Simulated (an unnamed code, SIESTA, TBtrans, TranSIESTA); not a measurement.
# Green-function transport: B chain with two Si atoms in line (relaxed at zero bias, lead layers held), part 2 of 5

Which level of theory is enough for the transmission of B chain with two Si atoms in line (relaxed at zero bias, lead layers held)? The current runs along the third cell vector; the first and last atoms are layers of the leads.

SIESTA 5.4.2, the unnamed code, TranSIESTA 5.4.2 and TBtrans 5.4.2; PBE, numerical atomic orbitals (DZP), PseudoDojo norm-conserving files converted to PSML; other levels are named step by step (the session's first sound run).

So far. Step 2 (Relaxation with the leads held): The path lists 4 of the run's 5 geometries; the energy of the last one is missing from the table. From the first geometry to the last the energy changes by -0.0999 eV.

### Step 3. The same cell by plane waves

This step: PBE, plane waves with PAW; transmission by layers (unnamed code).

Plane waves have no basis tied to the atoms, so this run checks the orbital bases from outside. It uses PAW potentials and a periodic cell whose end atoms stand for the leads. Level: PBE, plane waves with PAW; transmission by layers.

input.yaml reads:

```yaml
crystal:
  lattice:
    - [9.0, 0.0, 0.0]
    - [0.0, 9.0, 0.0]
    - [0.0, 0.0, 26.0748]
  atoms:
    - { symbol: B, position: [0.5000000001, 0.5000000001, 0.0297221839] }
    - { symbol: B, position: [0.5000000001, 0.5000000001, 0.0891665516] }
    - { symbol: B, position: [0.5000000001, 0.5000000001, 0.1486109194] }
    - { symbol: B, position: [0.5000000001, 0.5000000001, 0.2080552871] }
    - { symbol: B, position: [0.5000000001, 0.5000000001, 0.2674996549] }
    - { symbol: B, position: [0.5000000001, 0.5000000001, 0.3282676017] }
    - { symbol: B, position: [0.5000000001, 0.5000000001, 0.3884909169] }
    - { symbol: Si, position: [0.5000000001, 0.5000000001, 0.459222505] }
    - { symbol: Si, position: [0.5000000001, 0.5000000001, 0.5407769025] }
    - { symbol: B, position: [0.5000000001, 0.5000000001, 0.6115087174] }
    - { symbol: B, position: [0.5000000001, 0.5000000001, 0.6717320863] }
    - { symbol: B, position: [0.5000000001, 0.5000000001, 0.7325003453] }
    - { symbol: B, position: [0.5000000001, 0.5000000001, 0.791944713] }
    - { symbol: B, position: [0.5000000001, 0.5000000001, 0.8513890808] }
    - { symbol: B, position: [0.5000000001, 0.5000000001, 0.9108334486] }
    - { symbol: B, position: [0.5000000001, 0.5000000001, 0.9702778163] }
kpoints:
  mp_grid: { grid: [1, 1, 3] }
hamiltonian:
  xc: pbe
scf:
  occupations: { method: fermi_dirac, width: 0.05 }
output:
  transmission:
    leads: [[0, 1]]
    e_range: [-2.0, 2.0]
    de: 0.05
    kmesh: [1, 1]
    reduced_basis: true
  write_potential: true
  write_density: true
  volumetric_format: npy
```

Command:

```
> dft run input.yaml --threads 2 --pin off --max-ram 4096MiB --backend cpu --events-out ev --progress --plain --runs-dir out
```

Numbers of over 12 decimals in the logs are rounded to 6 here.

Log:

```text
Warning: the atoms were moved onto the symmetric positions of the space group found under crystal.symmetry.tolerance 1.0e-5 (fractional; no operation is sought that the atoms, as they stand in a round, miss by more than twice it, and no atom is moved by as much as it), and the run uses the moved positions. Before a round's move an operation carried an atom to 1.13e-5 Å from where it should land, the largest such dist [...]
Engine: dft, aarch64-unknown-linux-gnu
Pseudopotentials: kind: paw
Pseudopotential: B, paw, valence charge 3, recommended cutoff 420 eV (normal), B.paw
Pseudopotential: Si, paw, valence charge 4, recommended cutoff 420 eV (normal), Si.paw
Functional definition: PBE
  parameter kappa = 0.804
  parameter beta = 0.066725
  exchange = pbe_x(kappa = kappa, mu = beta*pi^2/3)
  correlation = pbe_c(beta = beta)
Crystal: 16 atoms, lattice volume = 2112.059 Å³
Basis set: ecut = 420 eV, 41219 PW (Γ)
Bands: 41, of which v1, the nominal top of the filled ones, is band 25 counted from 1 (24 counted from 0)
Symmetry: 16 space group operations
Space group: P4/mmm (ITA 123), of the structure as read, at distance tolerance 1.3e-4 Å
k-points: 2 of 3
Non-local potential: B, projectors of the file, l = 0: 2, l = 1: 2, l = 2: 1
Non-local potential: Si, projectors of the file, l = 0: 2, l = 1: 2, l = 2: 2
PAW form: soft (Blöchl's): semilocal exchange-correlation on the pseudo side does not see the compensation charge
PAW one-centre angular grid: B, 110 points (default); XC on 64 Gauss nodes
PAW one-centre angular grid: Si, 110 points (default); XC on 64 Gauss nodes
Initial density: superposition of atomic densities (neutral atoms: chi_scale 0, normalization atom), corrected by the library's trained network
Initial wavefunctions: pseudopotential atomic-orbital guess
Functional: x = pbe(κ = 0.804, μ = 0.219515), c = pbe(β = 0.066725)
SCF iter   1: F=—  HF=-3426.898717 eV  |F-HF|=—  |Δ(HF+E_count)|=         —  Δρ=2.49e-3  dr2=3.46e-1  ethr=1.77e-3  ⟨swp⟩=11.5  Hψ=438  notcnv=0  defer=4
preconditioner: auto → LDOS  [insulator: Δε(μ)=0.280 eV  Ē_g=6.625 eV  σ=0.050 eV  W_gap=0.73  n_scr=104 (ndim 8)  ℏωp=5.7 eV  f_vac=0.734  D(μ)=10.62/eV (n_scr^D=26)  ε∞_Penn≈1.7  β→1.0]
SCF iter   2: F=—  HF=-3426.916526 eV  |F-HF|=—  |Δ(HF+E_count)|=   1.78e-2  Δρ=9.91e-4  dr2=6.27e-2  ethr=6.92e-4  ⟨swp⟩=4.0  Hψ=170  notcnv=0  defer=10
SCF iter   3: F=—  HF=-3426.911421 eV  |F-HF|=—  |Δ(HF+E_count)|=   5.10e-3  Δρ=2.72e-4  dr2=5.71e-3  ethr=1.25e-4  ⟨swp⟩=3.0  Hψ=119  notcnv=0  defer=10
SCF iter   4: F=—  HF=-3426.911023 eV  |F-HF|=—  |Δ(HF+E_count)|=   3.99e-4  Δρ=7.18e-5  dr2=3.42e-4  ethr=1.14e-5  ⟨swp⟩=2.5  Hψ=110  notcnv=0  defer=10
SCF iter   5: F=—  HF=-3426.911177 eV  |F-HF|=—  |Δ(HF+E_count)|=   1.54e-4  Δρ=1.65e-5  dr2=1.57e-5  ethr=6.83e-7  ⟨swp⟩=1.5  Hψ=91  notcnv=0  defer=10
SCF iter   6: F=—  HF=-3426.911272 eV  |F-HF|=—  |Δ(HF+E_count)|=   9.51e-5  Δρ=4.20e-6  dr2=5.55e-7  ethr=3.14e-8  ⟨swp⟩=3.5  Hψ=145  notcnv=0  defer=10
SCF iter   7: F=—  HF=-3426.911272 eV  |F-HF|=—  |Δ(HF+E_count)|=   5.91e-7  Δρ=1.64e-6  dr2=1.43e-7  ethr=2.00e-10  ⟨swp⟩=42.5  Hψ=536  notcnv=0
SCF iter   8: F=-3426.911272 eV  HF=-3426.911272 eV  |F-HF|=3.79e-9  |Δ(HF+E_count)|=   4.47e-8  Δρ=4.47e-7  dr2=6.30e-9  ethr=2.00e-10  ⟨swp⟩=5.0  Hψ=172  notcnv=0
SCF 1 converged in 8 iterations: F = -3426.911272 eV  dr2 = 6.30e-9
  greatest PAW one-centre occupation: 0.644 electrons in one spin orbital (limit 2), on the Si atom at site 8 (counted from 0), in its partial waves of l = 0
transmission: 33 of 198 steps passed
transmission: 66 of 198 steps passed
[...]
transmission: 198 of 198 steps passed
WARN: The output density's exchange-correlation potential varies sharply where the density is thin. Do not read a vacuum level from v_tot or v_xc, or from such a field of the output density. On a cell that repeats whose density bears no net charge and no dipole along the vacuum's axis use v_es (v_loc + v_h of the components); under efield.dipole_correction with no amplitude use v_es + v_field, which holds any externa [...]
SCF converged after 8 iterations
Free energy (F): -3426.911272 eV
Harris-Foulkes:  -3426.911272 eV  (|F-HF|=3.79e-9)
Internal energy: -3426.828900 eV  (E = F + TS)
E sigma→0 (E₀):  -3426.870086 eV
Entropy (-TS):   -0.082372 eV (-5.148 meV/atom)
Fermi energy:    -4.700600 eV
--- Per-component energies (eV) ---
  E_band       = -437.537139
  E_kinetic    = 682.629713
  E_local      = -3426.862936  (includes V_loc(G=0)·N_el)
  E_nonlocal   = 240.349020
  E_hartree    = 1340.562313
  E_xc         = -519.507987
  E_vxc        = -571.005761  (∫ρ·V_xc dr)
  E_paw        = -2127.108427  (= ΣΔE_a)
  E_vpaw       = -43.774030  (= ΣTr[D̂ρ^β])
  E_aug_tail   = -0.000024  (compensation charges beyond the density's cutoff)
  E_ewald      = 383.109427
  E_smearing   = -0.082372  (= −TS)
  E_closure    = 0.000000  (closes the sum)
  Σ components = -3426.911272   (vs F -3426.911272, Δ=0.00e0)
--- Band table (eV) ---
  k-point 0: bands = [... 21 lower, -5.5227, -4.9557, -4.9557, -4.9359, -4.9359, -3.9128, -3.9128, -3.9080, ... 12 higher]
  k-point 1: bands = [... 21 lower, -5.3959, -5.1962, -5.1962, -4.6476, -4.6476, -4.3012, -4.3012, -3.4753, ... 12 higher]
--- Transmission ---
  basis      : 717 plane waves across, 33 finite elements along
  points     : 1, standing for a mesh of 1 x 1
  energies   : 81 from -2.000000 to 2.000000 eV about the Fermi level, 0.050000 eV apart; the leads are filled to 0.000000 eV, and channels, transmission and decay are at 0.000000 eV
  crystal 0  : B1, at the sites [0, 1], period 1.5500 Å, over 15.50 Å; its Hamiltonian steps by up to 3.6 meV
    offset         : up to 0.0000 Å between an atom of the period and one for which it stands
    channels       : 2.000000e0 a spin
    conductance    : none, the energies end too early or step too widely for 300 K: set another output.transmission.e_range or a lower de, or, where they end at an eighth of basis.ecutwfc, a higher one
  junction   : crystal 0 to crystal 0, 0.58 to 25.10 Å
    transmission   : 1.983279e0 a spin
    error estimate : 4.950520e-5 a spin from the reduction of the transverse basis, at the most 3.607751e-4 at -0.900000 eV
    conductance    : none, the energies end too early or step too widely for 300 K: set another output.transmission.e_range or a lower de, or, where they end at an eighth of basis.ecutwfc, a higher one
```

It took 71 s on 2 threads of Arm Neoverse V1, shared host; peak memory 1.7 GiB.

In the SCF lines HF is the Harris–Foulkes energy and dr2 the Hartree energy of the density residual, in eV; the loop may stop once dr2 is under the threshold and the program's other checks hold. Hψ counts applications of the Hamiltonian.

Numbers from this step:

| Quantity | Value |
| --- | --- |
| free energy | -3426.9113 eV |
| transmission at the Fermi level | 1.983 |

One spin. The transmission by energy, zero at the Fermi level:

energy (eV), transmission and a bar:
```
    -2.00       0.00 
    -1.85       0.00 
    -1.70       0.00 
    -1.60       0.00 
    -1.45       0.00 
    -1.30       0.00 
    -1.15       0.00 
    -1.05       0.00 
    -0.90       1.42 #####################
    -0.75       1.93 #############################
    -0.60       2.00 ##############################
    -0.50       2.00 ##############################
    -0.35       1.99 ##############################
    -0.20       1.99 ##############################
    -0.05       1.98 ##############################
     0.00       1.98 ##############################
     0.05       1.98 ##############################
     0.20       1.98 ##############################
     0.35       1.99 ##############################
     0.50       1.99 ##############################
     0.60       2.00 ##############################
     0.75       2.00 ##############################
     0.90       2.00 ##############################
     1.05       1.99 ##############################
     1.15       1.98 ##############################
     1.30       1.97 #############################
     1.45       1.95 #############################
     1.60       1.94 #############################
     1.70       1.94 #############################
     1.85       1.93 #############################
     2.00       1.94 #############################
```

One spin. Table of open channels of the lead by energy, zero at the Fermi level:

| energy (eV) | open channels of the lead |
| --- | --- |
| -1.000 | 0 |
| -0.800 | 2 |
| -0.600 | 2 |
| -0.400 | 2 |
| -0.200 | 2 |
| 0.000 | 2 |
| 0.200 | 2 |
| 0.400 | 2 |
| 0.600 | 2 |
| 0.800 | 2 |
| 1.000 | 2 |
| 1.200 | 2 |
| 1.400 | 2 |
| 1.600 | 2 |
| 1.800 | 2 |
| 2.000 | 2 |

The transmission at the Fermi level is 1.98.

At the Fermi level the transmission is 1.98.

### Step 4. Bulk run of the lead

This step: PBE, numerical atomic orbitals (DZP), PseudoDojo norm-conserving files converted to PSML; periodic bulk run (SIESTA 5.4.2).

System of this step: principal layer of the lead. The cell holds 5 atoms: 5 B. Its edges and angles: a = 9.000 Å, b = 9.000 Å, c = 7.750 Å, α = 90.0°, β = 90.0°, γ = 90.0°. Vacuum lies along a and b. The structure's axis is c.

The half-infinite leads enter through self-energies, which come from the Hamiltonian of one bulk principal layer. This run also gives the lead's Fermi level, to which the junction is matched.

ELEC.fdf reads:

```
SystemLabel ELEC
NumberOfAtoms 5
NumberOfSpecies 2
%block ChemicalSpeciesLabel
  1 5 B
  2 14 Si
%endblock ChemicalSpeciesLabel
LatticeConstant 1.0 Ang
%block LatticeVectors
  9.000000 0.000000 0.000000
  0.000000 9.000000 0.000000
  0.000000 0.000000 7.750000
%endblock LatticeVectors
AtomicCoordinatesFormat Ang
%block AtomicCoordinatesAndAtomicSpecies
  4.500000 4.500000 0.775000 1
  4.500000 4.500000 2.325000 1
  4.500000 4.500000 3.875000 1
  4.500000 4.500000 5.425000 1
  4.500000 4.500000 6.975000 1
%endblock AtomicCoordinatesAndAtomicSpecies
XC.Functional GGA
XC.Authors PBE
PAO.BasisSize DZP
PAO.EnergyShift 0.01 Ry
PAO.SplitNorm 0.15
Mesh.Cutoff 250 Ry
ElectronicTemperature 300 K
Spin non-polarized
MaxSCFIterations 200
SCF.MustConverge true
SCF.DM.Tolerance 0.0001
SCF.H.Tolerance 0.001 eV
SCF.Mixer.Method Pulay
SCF.Mixer.Weight 0.1
SCF.Mixer.History 10
WriteMullikenPop 1
%block kgrid.MonkhorstPack
  1 0 0 0.0
  0 1 0 0.0
  0 0 40 0.0
%endblock kgrid.MonkhorstPack
Diag.ParallelOverK true
TS.HS.Save true
TS.DE.Save true
```

Command:

```
> OMP_NUM_THREADS=1 mpirun -n 2 siesta ELEC.fdf > dzp.lead.out
```

Log:

```text
[set-up: chosen lines alone; mixer, timer, moment and ruler lines and repeats of a warning are left out throughout]
                           *  WELCOME TO SIESTA  *
reinit: Reading from file ELEC.fdf
reinit: System Label: ELEC
%block PAO.Basis                 # Define Basis set
# WARNING: This information might be incomplete!
B                     2                    # Species label, number of l-shells
 n=2   0   2                         # n, l, Nzeta
   5.254      3.670
   1.000      1.000
 n=2   1   2 P   1                   # n, l, Nzeta, Polarization, NzetaPol
   6.393      4.475
   1.000      1.000
Si                    2                    # Species label, number of l-shells
 n=3   0   2                         # n, l, Nzeta
   5.392      3.847
   1.000      1.000
 n=3   1   2 P   1                   # n, l, Nzeta, Polarization, NzetaPol
   6.844      4.952
   1.000      1.000
%endblock PAO.Basis
siesta: System type = chain
initatomlists: Number of atoms, orbitals, and projectors:      5    65    40
redata: Spin configuration                          = none
redata: Mesh Cutoff                                 =   250.0000 Ry
redata: Max. number of SCF Iter                     =      200
Total number of electrons:    15.000000
siesta: k-grid: Number of k-points = 21
Attempting to read DM from file... Failed...
InitMesh: MESH = 90 x 90 x 80 = 648000
InitMesh: Mesh cutoff (required, used) =   250.000   276.377 Ry
[...]
iscf     Eharris(eV)        E_KS(eV)     FreeEng(eV)     dDmax    Ef(eV) dHmax(eV)
   scf:    1     -394.602191     -389.364923     -389.370936  1.948836 -6.820269  3.508778
   scf:    2     -389.631370     -389.499556     -389.505564  0.010692 -6.609832  3.005781
   scf:    3     -390.184468     -389.899097     -389.905074  0.072857 -5.393946  0.082758
   scf:    4     -389.821547     -389.864872     -389.870856  0.032452 -5.870487  0.941138
   scf:    5     -389.923639     -389.899372     -389.905349  0.027869 -5.485421  0.012665
mix: Pulay -- inversion failed, > SVD [rank/size] 2 / 4
   scf:    6     -389.899381     -389.899378     -389.905354  0.000454 -5.479276  0.000195
   scf:    7     -389.899378     -389.899378     -389.905354  0.000003 -5.479296  0.000156
SCF Convergence by DM+H criterion
max |DM_out - DM_in|         :     0.0000028024
max |H_out - H_in|      (eV) :     0.0001559479
SCF cycle converged after 7 iterations
[...]
siesta: E_KS(eV) =             -389.8994
[...]
Max    0.000000    constrained
[...]
siesta: Final energy (eV):
siesta:  Band Struct. =    -141.135422
siesta:       Kinetic =     241.608302
siesta:       Hartree =     427.164390
siesta:         Edftu =       0.000000
siesta:       Eso     =       0.000000
siesta:    Ext. field =       0.000000
siesta:         Exch. =    -138.738372
siesta:         Corr. =     -15.221041
siesta:     Bulk bias =       0.000000
siesta:   Exch.-corr. =    -153.959413
siesta:  Ion-electron =   -1057.383753
siesta:       Ion-ion =     152.671097
siesta:       Ekinion =       0.000000
siesta: D3 dispersion =       0.000000
siesta:         Total =    -389.899378
siesta:         Fermi =      -5.479296
[...]
WARNING: BASIS_ENTHALPY and BASIS_HARRIS_ENTHALPY files are deprecated. They will be removed in future releases.
[...]
Mulliken Atomic Populations:
Atom #   charge [q] valence [e]  Species
     1     0.000000    3.000000  B
     2    -0.000000    3.000000  B
     3    -0.000000    3.000000  B
     4     0.000000    3.000000  B
     5    -0.000000    3.000000  B
--------------------
 Total    -0.000000
[...]
Job completed
Job completed
```

This step gave:

```yaml
free_energy: -389.9054 eV
fermi_energy: -5.479 eV
orbitals: 65
largest_coupling_past_the_next_principal_layer: 0 eV
```

SIESTA lists orbital radii in bohr. The longest on the lead's atoms, 6.39 bohr, is 3.38 Å, so two such orbitals overlap up to 6.77 Å; the nearest atoms of layers two apart are 9.30 Å apart. The projectors of the pseudopotentials let the Hamiltonian reach a little farther than the overlap.

A principal layer may touch only the next one. The stored Hamiltonian has no element past the next layer.

(Continued in part 3 of 5.)

[Logs are printed without paths, hosts, clocks, repeated set-up lines and the standing remarks that a program may print on its own settings, such as how far it seeks lower states.]

[Hosts, paths, dates, database ids (printed as entryN), source tags and the programs' standing remarks are cut or masked in the printed files.]

[The hand estimate by Mott's formula is printed only where it lies within 25 % of the full integral.]
